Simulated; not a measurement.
# Dielectric response of AlN (110) films, part 4 of 7

How well do thin zincblende AlN (110) films screen a perpendicular field?

Plane-wave DFT, PBEsol, built-in PAW.

So far. Step 16 (The relaxed film, single point, 16 atoms, units 8): The gap is 2.72 eV, with the valence edge 5.72 eV and the conduction edge 3.01 eV under the upper vacuum level. Step 17 (Atoms held, 16 atoms, units 8, field 0.05 V/Å): The dipole is 0.0403 e·Å, and the gap on the mesh 2.655 eV.

### 18. Single point, 16 atoms, units 8, field -0.05 V/Å

input.yaml reads:

```yaml
crystal:
  lattice:
    - [3.0971277, 0.0, 0.0]
    - [0.0, 4.38, 0.0]
    - [0.0, 0.0, 28.8399469556]
  atoms:
    - { symbol: Al, position: [0.5, 0.5387810837, 0.3191369445] }
    - { symbol: "N", position: [0.0, 0.7378839527, 0.3125809389] }
    - { symbol: Al, position: [0.0, -0.0037880264, 0.3642008113] }
    - { symbol: "N", position: [0.5, 0.2424744919, 0.3655938038] }
    - { symbol: Al, position: [0.5, 0.4965074395, 0.4199439224] }
    - { symbol: "N", position: [0.0, 0.7469413483, 0.4193730326] }
    - { symbol: Al, position: [0.0, -0.0043480722, 0.4729915007] }
    - { symbol: "N", position: [0.5, 0.2455477702, 0.4732329923] }
    - { symbol: Al, position: [0.5, 0.4956519302, 0.5270084998] }
    - { symbol: "N", position: [0.0, 0.7455477708, 0.526767009] }
    - { symbol: Al, position: [0.0, -0.0034925579, 0.5800560778] }
    - { symbol: "N", position: [0.5, 0.2469413511, 0.5806269672] }
    - { symbol: Al, position: [0.5, 0.4962119776, 0.6357991885] }
    - { symbol: "N", position: [0.0, 0.7424744957, 0.6344061958] }
    - { symbol: Al, position: [0.0, 0.0387810887, 0.6808630552] }
    - { symbol: "N", position: [0.5, 0.2378839561, 0.6874190601] }
kpoints:
  mp_grid: { grid: [8, 6, 1] }
hamiltonian:
  xc: pbesol
scf:
  occupations: { method: fixed }
  convergence: { dr2_threshold: 1.0e-10 }
efield:
  axis: 3
  dipole_correction: true
  ramp_position: 0.97
  ramp_width: 0.06
  amplitude: -0.05
output:
  write_potential: true
  write_density: true
  volumetric_format: npy
```

Run with:

```sh
$ dft run input.yaml --threads 4 --pin off --max-ram 16384MiB --backend cpu --events-out ev --progress --plain --runs-dir out
```

Numbers of over 12 decimals in the logs are rounded to 6 here.

The log of the run:

```text
[...]
Crystal: 16 atoms, lattice volume = 391.226 Å³
Basis set: ecut = 420 eV, 7581 PW (Γ)
Bands: 48, of which v1, the nominal top of the filled ones, is band 32 counted from 1 (31 counted from 0)
Symmetry: 2 space group operations
k-points: 20 of 48 (time reversal used)
[...]
k-point 0: bands = [... 28 lower, -0.7131, -0.6535, -0.4846, -0.3963, 2.5657, 2.8313, 2.9810, 3.8375, ... 12 higher]
  k-point 1: bands = [... 28 lower, -0.8194, -0.7823, -0.5428, -0.4038, 2.9918, 3.1232, 3.3610, 4.1436, ... 12 higher]
  k-point 2: bands = [... 28 lower, -1.0523, -1.0088, -0.5113, -0.4153, 3.5033, 3.6376, 4.3473, 4.9643, ... 12 higher]
  k-point 19: bands = [... 28 lower, -1.2270, -1.1873, -0.1885, -0.0897, 4.0659, 4.1830, 5.4075, 5.4433, ... 12 higher]
[key lines of the parts left out:]
SCF converged after 14 iterations
Free energy (F): -7243.207133 eV
Fermi energy:    -0.089681 eV
Dipole field:    D = -0.018621 V/Å  (p = -0.040260 e·Å, saw-weighted, corrected)
```

Run time: 18 s. Hardware: 4 threads of Arm Neoverse V1, shared host; peak memory 0.9 GiB.

The dipole is -0.0403 e·Å, and the gap on the mesh 2.655 eV.

### 19. Response with the atoms held, 16 atoms, units 8

This step: plane-wave DFT, PBEsol, built-in PAW; response to a field along the normal, atoms held.

Local field over the applied field, running mean. From the potentials at -0.05 and 0.05 V/Å; running mean over 1.549 Å, taken twice. The local field over applied field by z:

z (Å), local field over applied field and a bar from the least value:
```
      4.5      0.999 ##############################
      5.0      0.997 ##############################
      5.5      0.992 ##############################
      6.0      0.976 #############################
      6.5      0.938 ############################
      7.0      0.856 #########################
      7.5      0.719 ####################
      8.0      0.539 ##############
      8.5      0.357 #######
      9.0      0.224 ##
      9.5      0.160 
     10.0      0.157 
     10.5      0.179 #
     11.0      0.198 ##
     11.5      0.205 ##
     12.0      0.204 ##
     12.5      0.203 ##
     13.0      0.205 ##
     13.5      0.209 ##
     14.0      0.212 ##
     14.5      0.213 ##
     15.0      0.211 ##
     15.5      0.208 ##
     16.0      0.204 ##
     16.5      0.203 ##
     17.0      0.204 ##
     17.5      0.204 ##
     18.0      0.193 #
     18.5      0.172 #
     19.0      0.153 
     19.5      0.173 #
     20.0      0.259 ####
     20.5      0.412 #########
     21.0      0.599 ################
     21.5      0.768 ######################
     22.0      0.888 ##########################
     22.5      0.954 ############################
     23.0      0.983 #############################
     23.5      0.994 ##############################
     24.0      0.998 ##############################
     24.5      0.999 ##############################
```

The induced dipole is that of a conductor 10.74 Å thick.

### 20. Relaxing in the field, 16 atoms, units 8, field 0.05 V/Å

This step: plane-wave DFT, PBEsol, built-in PAW.

The same pair of relaxations in the field for this thickness.

Edit input.yaml of step 18 so:

```diff
@@ -34,3 +34,6 @@
   ramp_width: 0.06
-  amplitude: -0.05
+  amplitude: 0.05
+relax:
+  f_tol: 0.0006
+  max_steps: 70
 output:
```

The log of the run:

```text
[...]
Crystal: 16 atoms, lattice volume = 391.226 Å³
Basis set: ecut = 420 eV, 7581 PW (Γ), exchange–correlation on 48×60×400 points (8 copies of the dense FFT grid, shifted against one another)
Bands: 48, of which v1, the nominal top of the filled ones, is band 32 counted from 1 (31 counted from 0)
Symmetry: 2 space group operations
k-points: 20 of 48 (time reversal used)
[...]
- { symbol: Al, position: [0.5, 0.495638, 0.527025] }
    - { symbol: N, position: [0.0, 0.745550, 0.526749] }
    - { symbol: Al, position: [0.0, -0.00359282, 0.580080] }
    - { symbol: N, position: [0.5, 0.246845, 0.580598] }
    - { symbol: Al, position: [0.5, 0.496029, 0.635804] }
    - { symbol: N, position: [0.0, 0.742318, 0.634394] }
    - { symbol: Al, position: [0.0, 0.038490, 0.680902] }
    - { symbol: N, position: [0.5, 0.237605, 0.687373] }
[key lines of the parts left out:]
SCF converged after 6 iterations
Free energy (F): -7243.207209 eV
Fermi energy:    -0.112169 eV
Dipole field:    D = 0.021021 V/Å  (p = 0.045447 e·Å, saw-weighted, corrected)
```

It took 38 s on 4 threads; peak memory 0.83 GiB.

Hardly anything moved in the relaxation; the energy changed by under 0.2 meV an atom.

The relaxation took 4 steps and lowered the energy by 1.3e-4 eV; the largest force on the free atoms ends at 4.8e-4 eV/Å.

The dipole is 0.0454 e·Å, and the gap on the mesh 2.686 eV.

### 21. Field on, atoms free, 16 atoms, units 8, field -0.05 V/Å

The opposite sign, again from the field-free geometry; the difference of the two cancels what relaxes without a field.

Edit input.yaml of step 20 so:

```diff
@@ -34,3 +34,3 @@
   ramp_width: 0.06
-  amplitude: 0.05
+  amplitude: -0.05
 relax:
```

The log of the run:

```text
[...]
Crystal: 16 atoms, lattice volume = 391.226 Å³
Basis set: ecut = 420 eV, 7581 PW (Γ), exchange–correlation on 48×60×400 points (8 copies of the dense FFT grid, shifted against one another)
Bands: 48, of which v1, the nominal top of the filled ones, is band 32 counted from 1 (31 counted from 0)
Symmetry: 2 space group operations
k-points: 20 of 48 (time reversal used)
[...]
- { symbol: Al, position: [0.5, 0.495700, 0.526990] }
    - { symbol: N, position: [0.0, 0.745605, 0.526784] }
    - { symbol: Al, position: [0.0, -0.00339719, 0.580030] }
    - { symbol: N, position: [0.5, 0.247060, 0.580650] }
    - { symbol: Al, position: [0.5, 0.496389, 0.635787] }
    - { symbol: N, position: [0.0, 0.742618, 0.634412] }
    - { symbol: Al, position: [0.0, 0.039035, 0.680815] }
    - { symbol: N, position: [0.5, 0.238107, 0.687458] }
[key lines of the parts left out:]
SCF converged after 6 iterations
Free energy (F): -7243.207209 eV
Fermi energy:    -0.112169 eV
Dipole field:    D = -0.021021 V/Å  (p = -0.045448 e·Å, saw-weighted, corrected)
```

Run time: 38 s. Hardware: 4 threads; peak memory 0.83 GiB; 2.5 min of CPU time.

Hardly anything moved in the relaxation; the energy changed by under 0.2 meV an atom.

The relaxation took 4 steps and lowered the energy by 1.3e-4 eV; the largest force on the free atoms ends at 4.8e-4 eV/Å.

The dipole is -0.0454 e·Å, and the gap on the mesh 2.686 eV.

### 22. Response with the atoms relaxed, 16 atoms, units 8

This step: plane-wave DFT, PBEsol, built-in PAW; response to a field along the normal, atoms relaxed.

Local field over the applied field, running mean. From the potentials at -0.05 and 0.05 V/Å; running mean over 1.549 Å, taken twice. Local field over applied field against z:

z (Å), local field over applied field and a bar:
```
      4.5      0.999 ##############################
      5.0      0.997 ##############################
      5.5      0.993 ##############################
      6.0      0.979 #############################
      6.5      0.945 ############################
      7.0      0.852 ##########################
      7.5      0.667 ####################
      8.0      0.470 ##############
      8.5      0.238 #######
      9.0      0.106 ###
      9.5      0.004 
     10.0      0.033 #
     10.5      0.086 ##
     11.0      0.140 ####
     11.5      0.136 ####
     12.0      0.112 ###
     12.5      0.088 ###
     13.0      0.092 ###
     13.5      0.107 ###
     14.0      0.123 ####
     14.5      0.132 ####
     15.0      0.118 ###
     15.5      0.103 ###
     16.0      0.085 ##
     16.5      0.097 ###
     17.0      0.117 ###
     17.5      0.147 ####
     18.0      0.122 ####
     18.5      0.073 ##
     19.0      0.007 
     19.5      0.033 #
     20.0      0.139 ####
     20.5      0.310 #########
     21.0      0.535 ################
     21.5      0.731 ######################
     22.0      0.893 ###########################
     22.5      0.959 #############################
     23.0      0.985 ##############################
     23.5      0.995 ##############################
     24.0      0.998 ##############################
     24.5      0.999 ##############################
```

The induced dipole is that of a conductor 12.12 Å thick.

### 23. Relaxation, 18 atoms, units 9

This step: plane-wave DFT, PBEsol, built-in PAW.

System of this step: AlN (110), 9 units. The cell holds 18 atoms: 9 Al and 9 N. Cell: a = 3.097 Å, b = 4.380 Å, c = 30.389 Å, α = 90.0°, β = 90.0°, γ = 90.0°. It derives from AlN (zincblende AlN). Vacuum lies along c.

The next thickness, treated alike, so that differences show the interior and the faces cancel.

input.yaml reads:

```yaml
crystal:
  lattice:
    - [3.0971277, 0.0, 0.0]
    - [0.0, 4.38, 0.0]
    - [0.0, 0.0, 30.3885108064]
  atoms:
    - { symbol: Al, position: [0.5, 0.5, 0.2961645622] }
    - { symbol: "N", position: [0.0, 0.75, 0.2961645622] }
    - { symbol: Al, position: [0.0, 0.0, 0.3471234217] }
    - { symbol: "N", position: [0.5, 0.25, 0.3471234217] }
    - { symbol: Al, position: [0.5, 0.5, 0.3980822811] }
    - { symbol: "N", position: [0.0, 0.75, 0.3980822811] }
    - { symbol: Al, position: [0.0, 0.0, 0.4490411406] }
    - { symbol: "N", position: [0.5, 0.25, 0.4490411406] }
    - { symbol: Al, position: [0.5, 0.5, 0.5] }
    - { symbol: "N", position: [0.0, 0.75, 0.5] }
    - { symbol: Al, position: [0.0, 0.0, 0.5509588594] }
    - { symbol: "N", position: [0.5, 0.25, 0.5509588594] }
    - { symbol: Al, position: [0.5, 0.5, 0.6019177189] }
    - { symbol: "N", position: [0.0, 0.75, 0.6019177189] }
    - { symbol: Al, position: [0.0, 0.0, 0.6528765783] }
    - { symbol: "N", position: [0.5, 0.25, 0.6528765783] }
    - { symbol: Al, position: [0.5, 0.5, 0.7038354378] }
    - { symbol: "N", position: [0.0, 0.75, 0.7038354378] }
kpoints:
  mp_grid: { grid: [8, 6, 1] }
hamiltonian:
  xc: pbesol
scf:
  occupations: { method: fixed }
  convergence: { dr2_threshold: 1.0e-09 }
efield:
  axis: 3
  dipole_correction: true
  ramp_position: 0.97
  ramp_width: 0.06
relax:
  f_tol: 0.003
  max_steps: 100
output:
  write_potential: true
  write_density: true
  volumetric_format: npy
```

The log of the run:

```text
[...]
Crystal: 18 atoms, lattice volume = 412.233 Å³
Basis set: ecut = 420 eV, 8013 PW (Γ), exchange–correlation on 48×60×432 points (8 copies of the dense FFT grid, shifted against one another)
Bands: 54, of which v1, the nominal top of the filled ones, is band 36 counted from 1 (35 counted from 0)
Symmetry: 2 space group operations
[...]
- { symbol: N, position: [0.5, 0.245974, 0.550874] }
    - { symbol: Al, position: [0.5, 0.496974, 0.601450] }
    - { symbol: N, position: [0, 0.747431, 0.601970] }
    - { symbol: Al, position: [1.584948721330679e-18, -0.00336066, 0.654332] }
    - { symbol: N, position: [0.5, 0.242909, 0.653019] }
    - { symbol: Al, position: [0.5, 0.539223, 0.697108] }
    - { symbol: N, position: [-5.563254839087721e-19, 0.738325, 0.703325] }
[key lines of the parts left out:]
SCF converged after 7 iterations
Free energy (F): -8149.119678 eV
Fermi energy:    0.279999 eV
Dipole field:    D = -0.000000 V/Å  (p = -0.000001 e·Å, saw-weighted, corrected)
Work function:   Φ+ = 5.6826 eV   Φ− = 5.6825 eV
```

It took 79 s on 4 threads; peak memory 0.94 GiB.

Step by step:

| step | energy less that of the first step (eV) | largest force component (eV/Å) |
| --- | --- | --- |
| 1 | 0.0000 | 2.5262 |
| 2 | -0.7006 | 1.4163 |
| 3 | -0.9189 | 0.3285 |
| 4 | -0.9402 | 0.0522 |
| 5 | -0.9404 | 0.0284 |
| 6 | -0.9404 | 0.0111 |
| 7 | -0.9405 | 0.0011 |

The run keeps the 2 symmetry operations that it works with, so distortions that break them were not tested.

The atoms that moved most (Å):

| atom | dx | dy | dz | length |
| --- | --- | --- | --- | --- |
| Al1 | 0.000 | 0.172 | 0.204 | 0.267 |
| Al17 | 0.000 | 0.172 | -0.204 | 0.267 |
| N18 | 0.000 | -0.051 | -0.016 | 0.053 |
| N2 | 0.000 | -0.051 | 0.016 | 0.053 |
| Al15 | 0.000 | -0.015 | 0.044 | 0.047 |
| Al3 | 0.000 | -0.015 | -0.044 | 0.047 |
| N16 | 0.000 | -0.031 | 0.004 | 0.031 |
| N4 | 0.000 | -0.031 | -0.004 | 0.031 |

The relaxed structure:

```cif
data_structure
_symmetry_space_group_name_H-M 'P 1'
_symmetry_Int_Tables_number 1
_cell_length_a 3.0971
_cell_length_b 4.3800
_cell_length_c 30.3885
_cell_angle_alpha 90.000
_cell_angle_beta 90.000
_cell_angle_gamma 90.000
_cell_volume 412.23
loop_
_atom_site_label
_atom_site_type_symbol
_atom_site_fract_x
_atom_site_fract_y
_atom_site_fract_z
_atom_site_occupancy
Al1 Al 0.50000 0.53922 0.30289 1
N2 N 0.00000 0.73832 0.29668 1
Al3 Al 0.00000 0.99664 0.34567 1
N4 N 0.50000 0.24291 0.34698 1
Al5 Al 0.50000 0.49697 0.39855 1
N6 N 0.00000 0.74743 0.39803 1
Al7 Al 0.00000 0.99599 0.44896 1
N8 N 0.50000 0.24597 0.44913 1
Al9 Al 0.50000 0.49666 0.50000 1
N10 N 0.00000 0.74640 0.50000 1
Al11 Al 0.00000 0.99599 0.55104 1
N12 N 0.50000 0.24597 0.55087 1
Al13 Al 0.50000 0.49697 0.60145 1
N14 N 0.00000 0.74743 0.60197 1
Al15 Al 0.00000 0.99664 0.65433 1
N16 N 0.50000 0.24291 0.65302 1
Al17 Al 0.50000 0.53922 0.69711 1
N18 N 0.00000 0.73832 0.70332 1
```

The relaxation took 7 steps and lowered the energy by 0.94 eV; the largest force on the free atoms ends at 0.0011 eV/Å.

The gap is 2.65 eV, with the valence edge 5.68 eV and the conduction edge 3.03 eV under the upper vacuum level.

### 24. The relaxed film, single point, 18 atoms, units 9

The next thickness, treated alike, so that differences show the interior and the faces cancel.

input.yaml reads:

```yaml
crystal:
  lattice:
    - [3.0971277, 0.0, 0.0]
    - [0.0, 4.38, 0.0]
    - [0.0, 0.0, 30.3885108064]
  atoms:
    - { symbol: Al, position: [0.5, 0.5392234688, 0.3028919691] }
    - { symbol: "N", position: [0.0, 0.7383248482, 0.2966752658] }
    - { symbol: Al, position: [0.0, -0.0033606576, 0.3456684497] }
    - { symbol: "N", position: [0.5, 0.2429089671, 0.3469812778] }
    - { symbol: Al, position: [0.5, 0.4969741357, 0.3985496062] }
    - { symbol: "N", position: [0.0, 0.7474307427, 0.39802985] }
    - { symbol: Al, position: [0.0, -0.004007927, 0.4489569616] }
    - { symbol: "N", position: [0.5, 0.2459738918, 0.4491262851] }
    - { symbol: Al, position: [0.5, 0.4966649317, 0.4999999997] }
    - { symbol: "N", position: [0.0, 0.7464001591, 0.4999999997] }
    - { symbol: Al, position: [0.0, -0.004007929, 0.5510430379] }
    - { symbol: "N", position: [0.5, 0.2459738883, 0.5508737149] }
    - { symbol: Al, position: [0.5, 0.4969741343, 0.6014503932] }
    - { symbol: "N", position: [0.0, 0.7474307378, 0.6019701503] }
    - { symbol: Al, position: [0.0, -0.0033606633, 0.6543315505] }
    - { symbol: "N", position: [0.5, 0.2429089623, 0.6530187225] }
    - { symbol: Al, position: [0.5, 0.5392234637, 0.6971080314] }
    - { symbol: "N", position: [0.0, 0.7383248455, 0.7033247348] }
kpoints:
  mp_grid: { grid: [8, 6, 1] }
hamiltonian:
  xc: pbesol
scf:
  occupations: { method: fixed }
  convergence: { dr2_threshold: 1.0e-09 }
efield:
  axis: 3
  dipole_correction: true
  ramp_position: 0.97
  ramp_width: 0.06
output:
  eigenvalues: true
  write_potential: true
  write_density: true
  volumetric_format: npy
```

The log of the run:

```text
[...]
Crystal: 18 atoms, lattice volume = 412.233 Å³
Basis set: ecut = 420 eV, 8013 PW (Γ)
Bands: 54, of which v1, the nominal top of the filled ones, is band 36 counted from 1 (35 counted from 0)
Symmetry: 2 space group operations
k-points: 20 of 48 (time reversal used)
[...]
k-point 1: bands = [... 32 lower, -0.4228, -0.4171, -0.1388, -0.0395, 3.3967, 3.4923, 3.6580, 4.3728, ... 14 higher]
  k-point 2: bands = [... 32 lower, -0.6579, -0.6418, -0.0869, -0.0795, 3.9342, 3.9665, 4.6733, 5.2516, ... 14 higher]
  k-point 19: bands = [... 32 lower, -0.8605, -0.8154, 0.2012, 0.2799, 4.4898, 4.5178, 5.7060, 5.9163, ... 14 higher]
[key lines of the parts left out:]
SCF converged after 10 iterations
Free energy (F): -8149.119746 eV
Fermi energy:    0.279940 eV
Dipole field:    D = -0.000000 V/Å  (p = -0.000000 e·Å, saw-weighted, corrected)
Work function:   Φ+ = 5.6827 eV   Φ− = 5.6827 eV
```

Elapsed: 19 s, on 4 threads; peak memory 1 GiB.

The gap is 2.65 eV, with the valence edge 5.68 eV and the conduction edge 3.03 eV under the upper vacuum level.

### 25. Single point, 18 atoms, units 9, field 0.05 V/Å

Edit input.yaml of step 24 so:

```diff
@@ -30,3 +30,3 @@
   occupations: { method: fixed }
-  convergence: { dr2_threshold: 1.0e-09 }
+  convergence: { dr2_threshold: 1.0e-10 }
 efield:
@@ -36,4 +36,4 @@
   ramp_width: 0.06
+  amplitude: 0.05
 output:
-  eigenvalues: true
   write_potential: true
```

The log of the run:

```text
[...]
Crystal: 18 atoms, lattice volume = 412.233 Å³
Basis set: ecut = 420 eV, 8013 PW (Γ)
Bands: 54, of which v1, the nominal top of the filled ones, is band 36 counted from 1 (35 counted from 0)
Symmetry: 2 space group operations
k-points: 20 of 48 (time reversal used)
[...]
k-point 0: bands = [... 32 lower, -0.3184, -0.2661, -0.1112, 0.0005, 2.9608, 3.2063, 3.2655, 4.0419, ... 14 higher]
  k-point 1: bands = [... 32 lower, -0.4333, -0.3938, -0.1589, -0.0184, 3.3613, 3.5238, 3.6593, 4.3731, ... 14 higher]
  k-point 2: bands = [... 32 lower, -0.6565, -0.6215, -0.1377, -0.0286, 3.8727, 4.0271, 4.6710, 5.2519, ... 14 higher]
  k-point 19: bands = [... 32 lower, -0.8744, -0.7988, 0.1707, 0.3103, 4.4353, 4.5719, 5.7023, 5.9152, ... 14 higher]
[key lines of the parts left out:]
SCF converged after 14 iterations
Free energy (F): -8149.120866 eV
Fermi energy:    0.310350 eV
Dipole field:    D = 0.019671 V/Å  (p = 0.044813 e·Å, saw-weighted, corrected)
```

Wall time 22 s (4 threads); peak memory 1 GiB; 87 s of CPU time.

The dipole is 0.0448 e·Å, and the gap on the mesh 2.618 eV.

### 26. Atoms held, 18 atoms, units 9, field -0.05 V/Å

Edit input.yaml of step 25 so:

```diff
@@ -36,3 +36,3 @@
   ramp_width: 0.06
-  amplitude: 0.05
+  amplitude: -0.05
 output:
```

The log of the run:

```text
[...]
Crystal: 18 atoms, lattice volume = 412.233 Å³
Basis set: ecut = 420 eV, 8013 PW (Γ)
Bands: 54, of which v1, the nominal top of the filled ones, is band 36 counted from 1 (35 counted from 0)
Symmetry: 2 space group operations
k-points: 20 of 48 (time reversal used)
[...]
k-point 0: bands = [... 32 lower, -0.3184, -0.2661, -0.1112, 0.0005, 2.9608, 3.2063, 3.2655, 4.0419, ... 14 higher]
  k-point 1: bands = [... 32 lower, -0.4333, -0.3938, -0.1589, -0.0184, 3.3613, 3.5238, 3.6593, 4.3731, ... 14 higher]
  k-point 2: bands = [... 32 lower, -0.6565, -0.6215, -0.1377, -0.0286, 3.8727, 4.0271, 4.6710, 5.2519, ... 14 higher]
  k-point 19: bands = [... 32 lower, -0.8744, -0.7988, 0.1707, 0.3103, 4.4353, 4.5719, 5.7023, 5.9152, ... 14 higher]
[key lines of the parts left out:]
SCF converged after 14 iterations
Free energy (F): -8149.120866 eV
Fermi energy:    0.310350 eV
Dipole field:    D = -0.019671 V/Å  (p = -0.044813 e·Å, saw-weighted, corrected)
```

It took 23 s on 4 threads; peak memory 1 GiB; 88 s of CPU time.

The dipole is -0.0448 e·Å, and the gap on the mesh 2.618 eV.

(Part 4 of 7 ends here.)

[Logs are printed without paths, hosts, clocks, repeated set-up lines and the standing remarks that a program may print on its own settings, such as how far it seeks lower states.]

[Hosts, paths, dates, database ids (printed as entryN), source tags and the programs' standing remarks are cut or masked in the printed files.]

[Maps of the electrostatic potential energy from the program leave out the sawtooth potential of an applied field or a dipole correction, so their vacuum need not be flat; planar profiles and work functions include it.]
